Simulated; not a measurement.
## Levels of theory for the phonons of LiHgBr3 (built on the sites of a database entry of CsHgF3)

Aim: how much do the phonons of LiHgBr3 (built on the sites of a database entry of CsHgF3) hang on the functional and the potentials, and what does each cost?

Main program and level: unnamed code; DFT PBEsol, scalar-relativistic, plane waves, PAW, in the first sound run; inputs show where later runs differ.

Most raw output is cut from this account.

The structure was built from a prototype and need not be the compound's stable phase.

## 1. Set-up

The structure is cubic, space group Pm-3m (No. 221). The conventional cell has a = 3.899 Å, b = 3.899 Å, c = 3.899 Å, α = 90.00°, β = 90.00°, γ = 90.00°. Li has 12 Br at 2.76 Å nearest. Nearest to Hg lie 6 Br at 1.95 Å. Nearest to Br lie 2 Hg at 1.95 Å and 8 Br at 2.76 Å and 4 Li at 2.76 Å. Farther neighbours and most contacts between anions are not listed.

## 2. Coarse relaxation

A rough relaxation comes first, because large forces or stress need no tight tolerances yet.

input.yaml

```yaml
crystal:
  lattice:
    - [3.89881, 0.0, 0.0]
    - [0.0, 3.89881, 0.0]
    - [0.0, 0.0, 3.89881]
  atoms:
    - { symbol: Li, position: [0.0, 0.0, 0.0] }
    - { symbol: Hg, position: [0.5, 0.5, 0.5] }
    - { symbol: Br, position: [0.0, 0.5, 0.5] }
    - { symbol: Br, position: [0.5, 0.0, 0.5] }
    - { symbol: Br, position: [0.5, 0.5, 0.0] }
kpoints:
  mp_grid: { grid: [6, 6, 6] }
hamiltonian:
  xc: pbesol
scf:
  occupations: { method: gaussian, width: 0.1 }
output:
  forces: true
  stress: true
  eigenvalues: true
relax:
  adjacent_minimum: "off"
  f_tol: 0.05
  max_steps: 80
  cell: { stress_tol: 0.5 }
```

Started as:

```bash
$ dft run input.yaml --threads 8 --pin off --max-ram 14336MiB --backend cpu --events-out ev --progress --plain --runs-dir out
```

It took 13 s on 8 threads of Arm Neoverse N1, shared host; peak memory 0.6 GiB; 88 s of CPU time.

Relaxation path:

```
step  energy less that of the first step (eV)  largest force component (eV/Å)  pressure (GPa)  volume (Å³)
   1                                   0.0000                          0.0000          304.99        59.26
   2                                 -13.9354                          0.0000          194.41        68.36
   3                                 -23.5387                          0.0000          120.87        78.34
   4                                 -30.0220                          0.0000           73.09        89.26
   5                                 -34.1847                          0.0000           39.18       101.45
   6                                 -36.3170                          0.0000           15.17       114.37
   7                                 -36.7977                          0.0000            0.80       124.35
   8                                 -36.7991                          0.0000            0.00       124.96
  9*                                 -38.4501                          0.0000           14.82       124.96
  10                                 -39.2574                          0.0000            7.90       136.65
  11                                 -39.7294                          0.0000            2.32       152.34
  12                                 -39.7927                          0.0000            0.51       159.95
  13                                 -39.7960                          0.0000            0.00       162.48
 14*                                 -39.8037                          0.0000            0.07       162.48
```

Relaxation steps marked * repeat the geometry before them on a plane-wave basis chosen anew for their cell, so energy and pressure can jump there.

Forces are held to the 48 operations that the run works with; a distortion that breaks them can't arise in this run.

```
     cell as run  before  after    change
           a (Å)   3.899  5.457   +40.0 %
           b (Å)   3.899  5.457   +40.0 %
           c (Å)   3.899  5.457   +40.0 %
volume (Å³/atom)   11.85  32.50  +174.2 %
```

This step gave:

| Item | Value |
| --- | --- |
| pressure | 0.06915 GPa |
| volume per atom | 32.50 Å³ |
| gap on the k-mesh | 0 eV |

In this step the volume went from 11.85 to 32.50 Å³/atom.

## 3. Relaxation

The cell and atoms are relaxed, since residual forces and stress would shift the frequencies.

input.yaml, the sections that differ from step 2:

```yaml
crystal:
  lattice:
    - [5.4567124284, 0.0, 0.0]
    - [0.0, 5.4567124284, 0.0]
    - [0.0, 0.0, 5.4567124284]
  atoms:
    - { symbol: Li, position: [0.0, 0.0, 0.0] }
    - { symbol: Hg, position: [0.5, 0.5, 0.5] }
    - { symbol: Br, position: [0.0, 0.5, 0.5] }
    - { symbol: Br, position: [0.5, 0.0, 0.5] }
    - { symbol: Br, position: [0.5, 0.5, 0.0] }
kpoints:
  mp_grid: { grid: [8, 8, 8] }
relax:
  adjacent_minimum: "off"
  f_tol: 0.005
  max_steps: 80
  cell: { stress_tol: 0.05 }
# hamiltonian, scf, output: as in step 2
```

Run time: 5.2 s. Hardware: 8 threads; peak memory 0.63 GiB.

Little changed from the start: no atom moved by 0.005 Å and no cell edge by 0.1 %.

Numbers from this step:

```yaml
pressure: 0.04236 GPa
```

In this step the volume went from 32.50 to 32.50 Å³/atom.

## 4. Relaxing to small forces for the phonons

Phonons need a cell at rest on their own settings, so the relaxation is repeated with tight tolerances on forces and stress on the k mesh and occupations of the first response run.

Changes to input.yaml since step 3:

```diff
@@ -16,3 +16,3 @@
 scf:
-  occupations: { method: gaussian, width: 0.1 }
+  occupations: { method: methfessel_paxton, width: 0.2 }
 output:
@@ -23,4 +23,4 @@
   adjacent_minimum: "off"
-  f_tol: 0.005
-  max_steps: 80
-  cell: { stress_tol: 0.05 }
+  f_tol: 0.001
+  max_steps: 60
+  cell: { stress_tol: 0.01 }
```

Run time: 7.4 s. Hardware: 8 threads; peak memory 0.64 GiB.

Little changed from the start: no atom moved by 0.005 Å and no cell edge by 0.1 %.

This step gave:

```yaml
pressure: 0.002543 GPa
volume_per_atom: 32.54 Å³
```

The forces vanish by symmetry and the pressure is 0.003 GPa, within the tolerances set. The cell now holds 32.54 Å³/atom.

## 5. Phonons at this level, cutoff 420 eV, level PBEsol, PAW

Phonons at the base level, against which the other rungs are read.

input.yaml, the sections that differ from step 4:

```yaml
crystal:
  lattice:
    - [5.4589240299, 0.0, 0.0]
    - [0.0, 5.4589240299, 0.0]
    - [0.0, 0.0, 5.4589240299]
  atoms:
    - { symbol: Li, position: [0.0, 0.0, 0.0] }
    - { symbol: Hg, position: [0.5, 0.5, 0.5] }
    - { symbol: Br, position: [0.0, 0.5, 0.5] }
    - { symbol: Br, position: [0.5, 0.0, 0.5] }
    - { symbol: Br, position: [0.5, 0.5, 0.0] }
output:
  eigenvalues: true
phonons:
  method: dfpt
# kpoints, hamiltonian, scf: as in step 4
# relax: removed
```

The job ended after 60 s (8 threads; peak memory 1.9 GiB).

Numbers from this step:

| Item | Value |
| --- | --- |
| sum-rule residual before enforcement | 2.28e-5 eV/Å² |
| point group | m-3m |
| highest optical mode at the zone centre (no LO-TO term) | 168.9 cm⁻¹ |
| lowest optical zone-centre mode | -170.3 cm⁻¹ |

Patterns of degenerate modes are one choice out of their space. The modes at Γ (shares of kinetic energy by element, %) (negative means imaginary):

```
mode  frequency (cm⁻¹)  symmetry  Li %  Hg %  Br %
   1            -170.3       T1u    94     0     5
   2            -170.3       T1u    94     0     5
   3            -170.3       T1u    94     0     5
   4             -31.3       T2u     0     0   100
   5             -31.3       T2u     0     0   100
   6             -31.3       T2u     0     0   100
   7               0.0  acoustic     2    45    54
   8               0.0  acoustic     2    45    54
   9               0.0  acoustic     2    45    54
  10              39.6       T1u     4    39    57
  11              39.6       T1u     4    39    57
  12              39.6       T1u     4    39    57
  13             168.9       T1u     0    16    84
  14             168.9       T1u     0    16    84
  15             168.9       T1u     0    16    84
```

Displacements in mode 1 (-170.3 cm⁻¹), the largest set to 1:
```
Li1  0.00  0.14  1.00
Hg2  0.00  0.00  0.01
Br3  0.00 -0.01 -0.05
Br4  0.00  0.00 -0.05
Br5  0.00 -0.01  0.00
```

Displacements in mode 15 (168.9 cm⁻¹), the largest set to 1:
```
Li1  0.00 -0.01 -0.10
Hg2  0.00 -0.02 -0.28
Br3  0.00 -0.01 -0.14
Br4  0.00  0.08 -0.14
Br5  0.00 -0.01  1.00
```

Acoustic zeros apart, the lowest mode solved is imaginary, 170.3i cm⁻¹, so the energy falls along it.

## 6. Relaxation at the next level, cutoff 420 eV, level LDA, PAW

LDA is the simplest rung. It overbinds, so a smaller cell is to be expected. The cell is relaxed at this level first, starting from the base cell; the level goes from PBEsol, PAW to LDA, PAW.

This step: DFT LDA, scalar-relativistic, plane waves, PAW.

Changes to input.yaml since step 5:

```diff
@@ -14,3 +14,3 @@
 hamiltonian:
-  xc: pbesol
+  xc: lda
 scf:
@@ -18,4 +18,9 @@
 output:
+  forces: true
+  stress: true
   eigenvalues: true
-phonons:
-  method: dfpt
+relax:
+  adjacent_minimum: "off"
+  f_tol: 0.001
+  max_steps: 60
+  cell: { stress_tol: 0.01 }
```

The job ended after 9.3 s (8 threads; peak memory 0.61 GiB; 67 s of CPU time).

Step by step:

```
step  energy less that of the first step (eV)  largest force component (eV/Å)  pressure (GPa)  volume (Å³)
   1                                   0.0000                          0.0000           -1.19       162.68
   2                                  -0.0250                          0.0000           -0.04       156.61
   3                                  -0.0251                          0.0000            0.00       156.42
  4*                                  -0.0242                          0.0000            0.01       156.42
```

Relaxation steps marked * repeat the geometry before them on a plane-wave basis chosen anew for their cell, so energy and pressure can jump there.

Forces are held to the 48 operations that the run works with; a distortion that breaks them can't arise in this run.

```
conventional cell, symmetrised  before  after  change
                         a (Å)   5.459  5.388  -1.3 %
                         b (Å)   5.459  5.388  -1.3 %
                         c (Å)   5.459  5.388  -1.3 %
              volume (Å³/atom)   32.54  31.28  -3.8 %
```

This step gave:

```yaml
pressure: 0.005148 GPa
volume_per_atom: 31.28 Å³
```

The volume is 31.28 Å³/atom, -3.8 % against the base level.

## 7. Phonons at this level, cutoff 420 eV, level LDA, PAW

Phonons at this level's own cell.

input.yaml, the sections that differ from step 6:

```yaml
crystal:
  lattice:
    - [5.3880603024, 0.0, 0.0]
    - [0.0, 5.3880603024, 0.0]
    - [0.0, 0.0, 5.3880603024]
  atoms:
    - { symbol: Li, position: [0.0, 0.0, 0.0] }
    - { symbol: Hg, position: [0.5, 0.5, 0.5] }
    - { symbol: Br, position: [0.0, 0.5, 0.5] }
    - { symbol: Br, position: [0.5, 0.0, 0.5] }
    - { symbol: Br, position: [0.5, 0.5, 0.0] }
output:
  eigenvalues: true
phonons:
  method: dfpt
# kpoints, hamiltonian, scf: as in step 6
# relax: removed
```

It took 57 s on 8 threads; peak memory 1.8 GiB; 7 min of CPU time.

The highest optical mode at the zone centre (no LO-TO term) is 182.2 cm⁻¹, +13.3 cm⁻¹ against the base run, at a volume -3.8 % from the base. Acoustic zeros apart, the lowest mode solved is imaginary, 173.2i cm⁻¹, so the energy falls along it.

## 8. Relaxation at the next level, cutoff 420 eV, level PBE, PAW

PBE is the common GGA; it tends to give cells a little large. The cell is relaxed at this level first, starting from the base cell; the level goes from PBEsol, PAW to PBE, PAW.

This step: DFT PBE, scalar-relativistic, plane waves, PAW.

input.yaml

```yaml
crystal:
  lattice:
    - [5.4589240299, 0.0, 0.0]
    - [0.0, 5.4589240299, 0.0]
    - [0.0, 0.0, 5.4589240299]
  atoms:
    - { symbol: Li, position: [0.0, 0.0, 0.0] }
    - { symbol: Hg, position: [0.5, 0.5, 0.5] }
    - { symbol: Br, position: [0.0, 0.5, 0.5] }
    - { symbol: Br, position: [0.5, 0.0, 0.5] }
    - { symbol: Br, position: [0.5, 0.5, 0.0] }
kpoints:
  mp_grid: { grid: [8, 8, 8] }
hamiltonian:
  xc: pbe
scf:
  occupations: { method: methfessel_paxton, width: 0.2 }
output:
  forces: true
  stress: true
  eigenvalues: true
  write_density: true
  write_potential: true
  elf: true
  volumetric_format: npy
relax:
  adjacent_minimum: "off"
  f_tol: 0.001
  max_steps: 60
  cell: { stress_tol: 0.01 }
```

It took 13 s on 8 threads; peak memory 0.67 GiB.

Relaxation path:

```
step  energy less that of the first step (eV)  largest force component (eV/Å)  pressure (GPa)  volume (Å³)
   1                                   0.0000                          0.0000            1.78       162.68
   2                                  -0.0532                          0.0000            0.17       171.98
   3                                  -0.0537                          0.0000            0.02       173.04
   4                                  -0.0537                          0.0000            0.00       173.19
  5*                                  -0.0545                          0.0000           -0.01       173.19
```

Relaxation steps marked * repeat the geometry before them on a plane-wave basis chosen anew for their cell, so energy and pressure can jump there.

Forces are held to the 48 operations that the run works with; a distortion that breaks them can't arise in this run.

```
conventional cell, symmetrised  before  after  change
                         a (Å)   5.459  5.574  +2.1 %
                         b (Å)   5.459  5.574  +2.1 %
                         c (Å)   5.459  5.574  +2.1 %
              volume (Å³/atom)   32.54  34.64  +6.5 %
```

Final coordinates:

```xyz
5
Lattice="5.5741 0.0000 0.0000 0.0000 5.5741 0.0000 0.0000 0.0000 5.5741" Properties=species:S:1:pos:R:3 pbc="T T T"
Li    0.0000    0.0000    0.0000
Hg    2.7870    2.7870    2.7870
Br    0.0000    2.7870    2.7870
Br    2.7870    0.0000    2.7870
Br    2.7870    2.7870    0.0000
```

The volume is 34.64 Å³/atom, +6.5 % against the base level.

## 9. Phonons at this level, cutoff 420 eV, level PBE, PAW

input.yaml, the sections that differ from step 8:

```yaml
crystal:
  lattice:
    - [5.5740758675, 0.0, 0.0]
    - [0.0, 5.5740758675, 0.0]
    - [0.0, 0.0, 5.5740758675]
  atoms:
    - { symbol: Li, position: [0.0, 0.0, 0.0] }
    - { symbol: Hg, position: [0.5, 0.5, 0.5] }
    - { symbol: Br, position: [0.0, 0.5, 0.5] }
    - { symbol: Br, position: [0.5, 0.0, 0.5] }
    - { symbol: Br, position: [0.5, 0.5, 0.0] }
output:
  eigenvalues: true
phonons:
  method: dfpt
# kpoints, hamiltonian, scf: as in step 8
# relax: removed
```

It took 61 s on 8 threads; peak memory 2 GiB; 7.5 min of CPU time.

The highest optical mode at the zone centre (no LO-TO term) is 150.0 cm⁻¹, -18.9 cm⁻¹ against the base run, at a volume +6.5 % from the base. Acoustic zeros apart, the lowest mode solved is imaginary, 168.1i cm⁻¹, so the energy falls along it.

## 10. Relaxation at the next level, cutoff 500 eV, level r2SCAN, PAW

The meta-GGA r2SCAN uses the kinetic energy density and often gives cells nearer experiment than a GGA. The cell is relaxed at this level first, starting from the base cell; the level goes from PBEsol, PAW to r2SCAN, PAW, with a cutoff of 500 eV.

This step: DFT r2SCAN, scalar-relativistic, plane waves, PAW.

Changes to input.yaml since step 9:

```diff
@@ -2,5 +2,5 @@
   lattice:
-    - [5.5740758675, 0.0, 0.0]
-    - [0.0, 5.5740758675, 0.0]
-    - [0.0, 0.0, 5.5740758675]
+    - [5.4589240299, 0.0, 0.0]
+    - [0.0, 5.4589240299, 0.0]
+    - [0.0, 0.0, 5.4589240299]
   atoms:
@@ -14,3 +14,3 @@
 hamiltonian:
-  xc: pbe
+  xc: r2scan
 scf:
@@ -18,4 +18,9 @@
 output:
+  forces: true
+  stress: true
   eigenvalues: true
-phonons:
-  method: dfpt
+relax:
+  adjacent_minimum: "off"
+  f_tol: 0.001
+  max_steps: 60
+  cell: { stress_tol: 0.01 }
```

It took 21 s on 8 threads; peak memory 1.1 GiB.

Relaxation path:

```
step  energy less that of the first step (eV)  largest force component (eV/Å)  pressure (GPa)  volume (Å³)
   1                                   0.0000                          0.0000            1.12       162.68
   2                                  -0.0193                          0.0000            0.04       168.48
   3                                  -0.0193                          0.0000            0.00       168.69
  4*                                  -0.0203                          0.0000            0.01       168.69
```

Relaxation steps marked * repeat the geometry before them on a plane-wave basis chosen anew for their cell, so energy and pressure can jump there.

The run keeps the 48 symmetry operations that it works with, so distortions that break them were not tested.

```
conventional cell, symmetrised  before  after  change
                         a (Å)   5.459  5.525  +1.2 %
                         b (Å)   5.459  5.525  +1.2 %
                         c (Å)   5.459  5.525  +1.2 %
              volume (Å³/atom)   32.54  33.74  +3.7 %
```

The relaxed structure:

```cif
data_structure
_symmetry_space_group_name_H-M 'P 1'
_symmetry_Int_Tables_number 1
_cell_length_a 5.5254
_cell_length_b 5.5254
_cell_length_c 5.5254
_cell_angle_alpha 90.000
_cell_angle_beta 90.000
_cell_angle_gamma 90.000
_cell_volume 168.69
loop_
_atom_site_label
_atom_site_type_symbol
_atom_site_fract_x
_atom_site_fract_y
_atom_site_fract_z
_atom_site_occupancy
Li1 Li 0.00000 0.00000 0.00000 1
Hg2 Hg 0.50000 0.50000 0.50000 1
Br3 Br 0.00000 0.50000 0.50000 1
Br4 Br 0.50000 0.00000 0.50000 1
Br5 Br 0.50000 0.50000 0.00000 1
```

The volume is 33.74 Å³/atom, +3.7 % against the base level.

The cell grew by 3.7 % in volume.

(Part 1 of 2 ends here.)

[Logs are printed without paths, hosts, clocks, repeated set-up lines and the standing remarks that a program may print on its own settings, such as how far it seeks lower states.]

[Hosts, paths, dates, database ids (printed as entryN), source tags and the programs' standing remarks are cut or masked in the printed files.]
